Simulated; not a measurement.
# I(V) of Ru(0001) / 4.5 Å / 1 layer Re(0001) / 4.5 Å / Ru(0001)

Wanted: I(V), the biased transmission and the potential profile of Ru(0001) / 4.5 Å / 1 layer Re(0001) / 4.5 Å / Ru(0001).

Method: plane-wave DFT, PBE, PAW files; density and current solved under bias between two reservoirs (Landauer), atoms on ideal sites; PAW set soft_1.

## (1) The structure

The cell holds 25 atoms: 24 Ru and 1 Re. Cell: a = 2.706 Å, b = 2.706 Å, c = 70.101 Å, α = 90.0°, β = 90.0°, γ = 120.0°. It derives from Ru and Re. Regions: left lead, 12 atoms (12 Ru); right lead, 12 atoms (12 Ru); film, 1 atom (1 Re). Vacuum lies along c.

## (2) With a voltage probe of 100 meV

The density is solved on a 8×8 mesh with one point along the slab's normal, since vacuum closes the cell; the transmission takes a finer 16×16 mesh, because tunnelling weighs small parts of the zone. The current is taken at 300 K, and the energy step of 0.036 eV resolves that Fermi function; the density is filled with the wider smearing of 0.1 eV, which the coarser mesh needs. The outer part of each lead acts as a reservoir. The middle film gets a voltage probe: a level width of 0.1 eV and a Fermi level of its own, at which no net current enters it.

The input, input.yaml:

```yaml
crystal:
  lattice:
    - [2.7058, 0.0, 0.0]
    - [-1.3529, 2.3432915376, 0.0]
    - [0.0, 0.0, 70.1009]
  atoms:
    - { symbol: Ru, position: [0.3333333333, 0.6666666667, 0.0998560646] }
    - { symbol: Ru, position: [0.6666666667, 0.3333333333, 0.130397042] }
    - { symbol: Ru, position: [0.3333333333, 0.6666666667, 0.1609380193] }
    - { symbol: Ru, position: [0.6666666667, 0.3333333333, 0.1914789967] }
    - { symbol: Ru, position: [0.3333333333, 0.6666666667, 0.2220199741] }
    - { symbol: Ru, position: [0.6666666667, 0.3333333333, 0.2525609514] }
    - { symbol: Ru, position: [0.3333333333, 0.6666666667, 0.2831019288] }
    - { symbol: Ru, position: [0.6666666667, 0.3333333333, 0.3136429062] }
    - { symbol: Ru, position: [0.3333333333, 0.6666666667, 0.3441838835] }
    - { symbol: Ru, position: [0.6666666667, 0.3333333333, 0.3747248609] }
    - { symbol: Ru, position: [0.3333333333, 0.6666666667, 0.4052658382] }
    - { symbol: Ru, position: [0.6666666667, 0.3333333333, 0.4358068156] }
    - { symbol: Re, position: [0.3333333333, 0.6666666667, 0.5] }
    - { symbol: Ru, position: [0.6666666667, 0.3333333333, 0.5641931844] }
    - { symbol: Ru, position: [0.3333333333, 0.6666666667, 0.5947341618] }
    - { symbol: Ru, position: [0.6666666667, 0.3333333333, 0.6252751391] }
    - { symbol: Ru, position: [0.3333333333, 0.6666666667, 0.6558161165] }
    - { symbol: Ru, position: [0.6666666667, 0.3333333333, 0.6863570938] }
    - { symbol: Ru, position: [0.3333333333, 0.6666666667, 0.7168980712] }
    - { symbol: Ru, position: [0.6666666667, 0.3333333333, 0.7474390486] }
    - { symbol: Ru, position: [0.3333333333, 0.6666666667, 0.7779800259] }
    - { symbol: Ru, position: [0.6666666667, 0.3333333333, 0.8085210033] }
    - { symbol: Ru, position: [0.3333333333, 0.6666666667, 0.8390619807] }
    - { symbol: Ru, position: [0.6666666667, 0.3333333333, 0.869602958] }
    - { symbol: Ru, position: [0.3333333333, 0.6666666667, 0.9001439354] }
kpoints:
  mp_grid: { grid: [8, 8, 1] }
hamiltonian:
  xc: pbe
  pseudopotentials: { kind: paw, paw: { folder: soft_1 } }
scf:
  occupations: { method: fermi_dirac, width: 0.1 }
  max_iter: 80
output:
  current_voltage:
    leads: [[5, 7], [18, 20]]
    bias: [0.5]
    kmesh: [16, 16]
    de: 0.036
    electrode_ends: [11, 13]
    voltage_probe: { sites: [12, 12], broadening: 0.1 }
  write_potential: true
  write_density: true
  volumetric_format: npy
```

Command:

```bash
$ dft run input.yaml --threads 4 --pin off --max-ram 15360MiB --backend cpu --events-out ev --progress --plain --runs-dir out
```

Numbers of over 12 decimals in the logs are rounded to 6 here.

Output:

```text
Engine: dft, aarch64-unknown-linux-gnu
Pseudopotentials: kind: paw
Pseudopotential: Ru, paw, valence charge 16, recommended cutoff 420 eV (normal), soft_1/Ru.paw
Pseudopotential: Re, paw, valence charge 15, recommended cutoff 420 eV (normal), soft_1/Re.paw
Functional definition: PBE
  parameter kappa = 0.804
  parameter beta = 0.066725
  exchange = pbe_x(kappa = kappa, mu = beta*pi^2/3)
  correlation = pbe_c(beta = beta)
Crystal: 25 atoms, lattice volume = 444.473 Å³
Basis set: ecut = 420 eV, 8797 PW (Γ)
Bands: 240, of which v1, the nominal top of the filled ones, is band 200 counted from 1 (199 counted from 0)
Symmetry: 12 space group operations
Space group: P-6m2 (ITA 187), of the structure as read, at distance tolerance 7.6e-5 Å
k-points: 10 of 64 (time reversal used)
Non-local potential: Ru, projectors of the file, l = 0: 3, l = 1: 2, l = 2: 2, l = 3: 1
Non-local potential: Re, projectors of the file, l = 0: 3, l = 1: 2, l = 2: 2, l = 3: 1
PAW form: soft (Blöchl's): semilocal exchange-correlation on the pseudo side does not see the compensation charge
PAW one-centre angular grid: Ru, 590 points (default); XC on 64 Gauss nodes
PAW one-centre angular grid: Re, 590 points (default); XC on 64 Gauss nodes
Initial wavefunctions: pseudopotential atomic-orbital guess
Functional: x = pbe(κ = 0.804, μ = 0.219515), c = pbe(β = 0.066725)
SCF iter   1: F=—  HF=-151968.331725 eV  |F-HF|=—  |Δ(HF+E_count)|=         —  Δρ=1.05e-1  dr2=9.52e1  ethr=3.10e-3  ⟨swp⟩=6.8  Hψ=8805  notcnv=0  defer=15
preconditioner: auto → LDOS  [metal: Δε(μ)=0.047 eV  Ē_g=5.188 eV  σ=0.100 eV  W_gap=0.12  n_scr=58 (ndim 8)  ℏωp=24.8 eV  f_vac=0.189  D(μ)=20.05/eV (n_scr^D=200)  β→1.0]
SCF iter   2: F=—  HF=-151969.807078 eV  |F-HF|=—  |Δ(HF+E_count)|=    1.48e0  Δρ=1.09e-1  dr2=1.26e2  ethr=3.10e-3  ⟨swp⟩=3.6  Hψ=6554  notcnv=0  defer=22
SCF iter   3: F=—  HF=-151952.746460 eV  |F-HF|=—  |Δ(HF+E_count)|=    1.71e1  Δρ=7.69e-3  dr2=3.55e0  ethr=3.10e-3  ⟨swp⟩=2.8  Hψ=5473  notcnv=0  defer=22
SCF iter   4: F=—  HF=-151952.707301 eV  |F-HF|=—  |Δ(HF+E_count)|=   3.92e-2  Δρ=4.68e-3  dr2=3.54e-1  ethr=8.90e-4  ⟨swp⟩=2.0  Hψ=3781  notcnv=0  defer=22
SCF iter   5: F=—  HF=-151952.680189 eV  |F-HF|=—  |Δ(HF+E_count)|=   2.71e-2  Δρ=9.09e-4  dr2=8.03e-3  ethr=8.87e-5  ⟨swp⟩=2.2  Hψ=3404  notcnv=0  defer=22
SCF iter   6: F=—  HF=-151952.679198 eV  |F-HF|=—  |Δ(HF+E_count)|=   9.91e-4  Δρ=4.23e-4  dr2=1.39e-3  ethr=2.01e-6  ⟨swp⟩=3.0  Hψ=4487  notcnv=0  defer=22
SCF iter   7: F=—  HF=-151952.679344 eV  |F-HF|=—  |Δ(HF+E_count)|=   1.47e-4  Δρ=1.17e-4  dr2=3.42e-4  ethr=3.50e-7  ⟨swp⟩=2.2  Hψ=3667  notcnv=0  defer=22
SCF iter   8: F=—  HF=-151952.679382 eV  |F-HF|=—  |Δ(HF+E_count)|=   3.76e-5  Δρ=4.90e-5  dr2=1.36e-4  ethr=8.56e-8  ⟨swp⟩=2.1  Hψ=3371  notcnv=0  defer=22
SCF iter   9: F=—  HF=-151952.679391 eV  |F-HF|=—  |Δ(HF+E_count)|=   8.86e-6  Δρ=2.20e-5  dr2=1.17e-5  ethr=3.42e-8  ⟨swp⟩=2.0  Hψ=2706  notcnv=0  defer=22
SCF iter  10: F=—  HF=-151952.679901 eV  |F-HF|=—  |Δ(HF+E_count)|=   5.10e-4  Δρ=8.80e-6  dr2=9.54e-7  ethr=2.93e-9  ⟨swp⟩=2.1  Hψ=3387  notcnv=0  defer=22
SCF iter  11: F=—  HF=-151952.679901 eV  |F-HF|=—  |Δ(HF+E_count)|=   1.55e-7  Δρ=3.46e-6  dr2=5.08e-7  ethr=2.39e-10  ⟨swp⟩=2.4  Hψ=3513  notcnv=0  defer=22
SCF iter  12: F=—  HF=-151952.679901 eV  |F-HF|=—  |Δ(HF+E_count)|=   1.18e-8  Δρ=2.11e-6  dr2=1.88e-7  ethr=1.27e-10  ⟨swp⟩=2.2  Hψ=3366  notcnv=0  defer=22
SCF iter  13: F=-151952.679901 eV  HF=-151952.679901 eV  |F-HF|=2.83e-8  |Δ(HF+E_count)|=   5.97e-9  Δρ=7.39e-7  dr2=3.06e-8  ethr=2.51e-11  ⟨swp⟩=8.1  Hψ=5811  notcnv=0
SCF 1 converged in 13 iterations: F = -151952.679901 eV  dr2 = 3.06e-8
  greatest PAW one-centre occupation: 1.000 electrons in one spin orbital (limit 2), on the Ru atom at site 15 (counted from 0), in its partial waves of l = 0
bias +0 V, iteration  1: dr2 2.63e-1 eV, mean Fermi level 16.7442 eV
bias +0 V, iteration  2: dr2 8.31e-3 eV, mean Fermi level 16.7467 eV
bias +0 V, iteration  3: dr2 1.64e-3 eV, mean Fermi level 16.7465 eV
bias +0 V, iteration  4: dr2 2.06e-4 eV, mean Fermi level 16.7470 eV
bias +0 V, iteration  5: dr2 1.78e-5 eV, mean Fermi level 16.7472 eV
bias +0 V, iteration  6: dr2 1.90e-6 eV, mean Fermi level 16.7472 eV
bias +0 V, iteration  7: dr2 6.89e-8 eV, mean Fermi level 16.7473 eV
transmission: 150 of 1500 steps passed
transmission: 300 of 1500 steps passed
[...]
transmission: 1500 of 1500 steps passed
bias +0.5 V, iteration  1: dr2 6.16e2 eV, mean Fermi level 16.7653 eV
bias +0.5 V, iteration  2: dr2 1.71e2 eV, mean Fermi level 16.7543 eV
bias +0.5 V, iteration  3: dr2 1.42e-1 eV, mean Fermi level 16.7493 eV
bias +0.5 V, iteration  4: dr2 1.38e-1 eV, mean Fermi level 16.7479 eV
bias +0.5 V, iteration  5: dr2 6.49e-3 eV, mean Fermi level 16.7484 eV
bias +0.5 V, iteration  6: dr2 6.14e-4 eV, mean Fermi level 16.7483 eV
bias +0.5 V, iteration  7: dr2 2.32e-4 eV, mean Fermi level 16.7482 eV
bias +0.5 V, iteration  8: dr2 3.41e-5 eV, mean Fermi level 16.7481 eV
bias +0.5 V, iteration  9: dr2 2.18e-6 eV, mean Fermi level 16.7481 eV
bias +0.5 V, iteration 10: dr2 6.55e-8 eV, mean Fermi level 16.7481 eV
transmission: 159 of 1590 steps passed
transmission: 318 of 1590 steps passed
[...]
transmission: 1590 of 1590 steps passed
bias +0.5 V, iteration  1: dr2 9.20e-1 eV, mean Fermi level 16.7421 eV
bias +0.5 V, iteration  2: dr2 1.12e-1 eV, mean Fermi level 16.7416 eV
bias +0.5 V, iteration  3: dr2 1.22e-3 eV, mean Fermi level 16.7415 eV
bias +0.5 V, iteration  4: dr2 9.65e-5 eV, mean Fermi level 16.7414 eV
bias +0.5 V, iteration  5: dr2 5.55e-6 eV, mean Fermi level 16.7414 eV
bias +0.5 V, iteration  6: dr2 7.87e-7 eV, mean Fermi level 16.7414 eV
bias +0.5 V, iteration  7: dr2 4.72e-8 eV, mean Fermi level 16.7414 eV
transmission: 159 of 1590 steps passed
transmission: 318 of 1590 steps passed
[...]
transmission: 1590 of 1590 steps passed
bias +0.5 V, iteration  1: dr2 2.24e-1 eV, mean Fermi level 16.7445 eV
bias +0.5 V, iteration  2: dr2 4.03e-2 eV, mean Fermi level 16.7450 eV
bias +0.5 V, iteration  3: dr2 4.54e-4 eV, mean Fermi level 16.7451 eV
bias +0.5 V, iteration  4: dr2 3.36e-5 eV, mean Fermi level 16.7452 eV
bias +0.5 V, iteration  5: dr2 2.84e-6 eV, mean Fermi level 16.7452 eV
bias +0.5 V, iteration  6: dr2 2.85e-7 eV, mean Fermi level 16.7452 eV
bias +0.5 V, iteration  7: dr2 5.09e-8 eV, mean Fermi level 16.7452 eV
transmission: 159 of 1590 steps passed
transmission: 318 of 1590 steps passed
[...]
transmission: 1590 of 1590 steps passed
WARN: The output density's exchange-correlation potential varies sharply where the density is thin. Do not read a vacuum level from v_tot or v_xc, or from such a field of the output density. On a cell that repeats whose density bears no net charge and no dipole along the vacuum's axis use v_es (v_loc + v_h of the components); under efield.dipole_correction with no amplitude use v_es + v_field, which holds any externa [...]
SCF converged after 13 iterations
Free energy (F): -151952.679901 eV
Harris-Foulkes:  -151952.679901 eV  (|F-HF|=2.83e-8)
Internal energy: -151951.905704 eV  (E = F + TS)
E sigma→0 (E₀):  -151952.292802 eV
Entropy (-TS):   -0.774197 eV (-30.968 meV/atom)
Fermi energy:    16.738427 eV
--- Per-component energies (eV) ---
  E_band       = -4017.715762
  E_kinetic    = 11548.407038
  E_local      = -599718.647938  (includes V_loc(G=0)·N_el)
  E_nonlocal   = 9989.510376
  E_hartree    = 293308.493437
  E_xc         = -4426.300313
  E_vxc        = -5435.745963  (∫ρ·V_xc dr)
  E_paw        = -92742.068948  (= ΣΔE_a)
  E_vpaw       = -7018.210647  (= ΣTr[D̂ρ^β])
  E_aug_tail   = 0.015078  (compensation charges beyond the density's cutoff)
  E_ewald      = 230088.685567
  E_smearing   = -0.774197  (= −TS)
  E_closure    = -0.000000  (closes the sum)
  Σ components = -151952.679901   (vs F -151952.679901, Δ=0.00e0)
--- Band table (eV; the first three rows and the last of 10) ---
  k-point 0: bands = [... 196 lower, 15.5905, 15.7366, 15.7366, 15.7366, 15.7366, 15.7743, 16.0716, 16.0716, ... 36 higher]
  k-point 1: bands = [... 196 lower, 15.3273, 15.3727, 15.3727, 15.5324, 15.6293, 15.6293, 15.7419, 15.7462, ... 36 higher]
  k-point 2: bands = [... 196 lower, 16.0214, 16.0214, 16.1168, 16.1254, 16.1651, 16.2066, 16.2555, 16.2555, ... 36 higher]
  k-point 9: bands = [... 196 lower, 17.2052, 17.3944, 17.4001, 17.4113, 17.4137, 17.6590, 17.6590, 17.6940, ... 36 higher]
--- Current–voltage curve ---
  leads      : [5, 7] from 7.00 to 30.55 and [18, 20] from 39.55 to 63.10 Å, reservoirs outside 21.99 and 48.11
  electrodes : end at 30.55 and 39.55 Å
  density    : 429 bands, filled at a thermal energy of 1.000e-1 eV; current at 300 K
  bias (V)   current (A)   every other point   every other energy   edges, levels   drop (V)   electrons moved   misfit (meV)   iterations
        +0      0.0000e0            0.0000e0             0.0000e0        0.0000e0     +0.000            0.00e0           69.2   7
      +0.5     3.4375e-6           4.5581e-6            3.4442e-6       3.8256e-8     +0.436           3.01e-3           74.6   24
  At 0 V the conductance is 7.0247e-6 S, 1.1079e14 S/m².
```

Run time: 16 min. Hardware: 4 threads of Arm Neoverse V1, shared host; peak memory 4.8 GiB; 51 min of CPU time.

The column dr2 measures how far the density is from self-consistency, as an energy; F and HF (Harris–Foulkes) agree once it is small.

Numbers from this step:

```
free energy                               : -151952.6799 eV
energy at zero smearing                   : -151952.2928 eV
Fermi energy                              : 16.74 eV
conductance at 0 V                        : 1.11e14 S/m²
conductance at 0 V per cell               : 0.09066 G₀
current at 0.5 V                          : 3.44e-6 A
voltage drop at 0.5 V                     : 0.4360 V
cell area                                 : 6.340 Å²
I/V at the lowest positive bias, per cell : 0.08873 G₀
```

Cell area 6.340 Å². Current through one cell, I against bias:

| bias (V) | current through one cell, I (μA) |
| --- | --- |
| 0.000 | 0 |
| 0.500 | 3.44 |

Curves for up to five of the biases; the window between the two Fermi levels is ±V/2. The transmission per spin, zone mean by energy, zero at the mean Fermi level; read off at these points:

| energy (eV) | 0 V | 0.5 V |
| --- | --- | --- |
| -0.540 | - | 0.0435 |
| -0.504 | - | 0.0335 |
| -0.432 | - | 0.0443 |
| -0.396 | - | 0.0620 |
| -0.324 | - | 0.0842 |
| -0.288 | 0.0764 | 0.0692 |
| -0.216 | 0.102 | 0.0521 |
| -0.180 | 0.114 | 0.0474 |
| -0.144 | 0.101 | 0.0480 |
| -0.072 | 0.0942 | 0.0571 |
| -0.036 | 0.0755 | 0.0526 |
| 0.000 | 0.0537 | 0.0557 |
| 0.036 | 0.0464 | 0.0594 |
| 0.072 | 0.0590 | 0.0646 |
| 0.144 | 0.0448 | 0.0520 |
| 0.180 | 0.0457 | 0.0449 |
| 0.216 | 0.0549 | 0.0459 |
| 0.252 | 0.120 | 0.0405 |
| 0.288 | 0.114 | 0.0406 |
| 0.324 | - | 0.0417 |
| 0.396 | - | 0.0247 |
| 0.432 | - | 0.0237 |
| 0.504 | - | 0.0287 |
| 0.540 | - | 0.0247 |

Open channels of the leads at 0 V, zone mean against energy, zero at the Fermi level:

| energy (eV) | channels left | channels right |
| --- | --- | --- |
| -0.288 | 1.5 | 1.5 |
| -0.252 | 1.5 | 1.5 |
| -0.216 | 1.5 | 1.5 |
| -0.180 | 1.55 | 1.55 |
| -0.144 | 1.45 | 1.45 |
| -0.108 | 1.45 | 1.45 |
| -0.072 | 1.45 | 1.45 |
| -0.036 | 1.48 | 1.48 |
| 0.000 | 1.48 | 1.48 |
| 0.036 | 1.31 | 1.31 |
| 0.072 | 1.31 | 1.31 |
| 0.108 | 1.34 | 1.34 |
| 0.144 | 1.29 | 1.29 |
| 0.180 | 1.34 | 1.34 |
| 0.216 | 1.48 | 1.48 |
| 0.252 | 1.48 | 1.48 |
| 0.288 | 1.48 | 1.48 |

The Hartree potential energy less that at 0 V, planar mean, 0.5 V by z:

| z (Å) | Hartree potential energy less that at 0 V, planar mean, 0.5 V (eV) |
| --- | --- |
| 2.5 | 0.118 |
| 5.0 | 0.231 |
| 7.5 | 0.248 |
| 10.0 | 0.247 |
| 12.5 | 0.244 |
| 15.0 | 0.240 |
| 17.5 | 0.233 |
| 20.0 | 0.226 |
| 22.5 | 0.214 |
| 25.0 | 0.203 |
| 27.5 | 0.199 |
| 30.0 | 0.209 |
| 32.5 | 0.107 |
| 35.0 | 0.0357 |
| 37.5 | -0.0689 |
| 40.0 | -0.213 |
| 42.5 | -0.202 |
| 45.0 | -0.214 |
| 47.5 | -0.222 |
| 50.0 | -0.232 |
| 52.5 | -0.237 |
| 55.0 | -0.244 |
| 57.5 | -0.248 |
| 60.0 | -0.251 |
| 62.5 | -0.252 |
| 65.0 | -0.238 |
| 67.5 | -0.129 |
| 70.0 | -0.00832 |

The biased cycles converged, and the potential of a lead differs from one period to the next by at most 75 meV, more than the few hundredths of an eV wanted.

By hand: at 0.5 V the transmission averages 0.0537 per spin between −V/2 and V/2, so I ≈ G0 T V = 7.748×10⁻⁵ S × 0.0537 × 0.5 V = 2.1e-6 A, against 3.4e-6 A from the program's sum. The listed transmission is the coherent part alone; the rest of the current passes by way of the voltage probe.

(Continued in part 2 of 2.)

[Logs are printed without paths, hosts, clocks, repeated set-up lines and the standing remarks that a program may print on its own settings, such as how far it seeks lower states.]

[Hosts, paths, dates, database ids (printed as entryN), source tags and the programs' standing remarks are cut or masked in the printed files.]
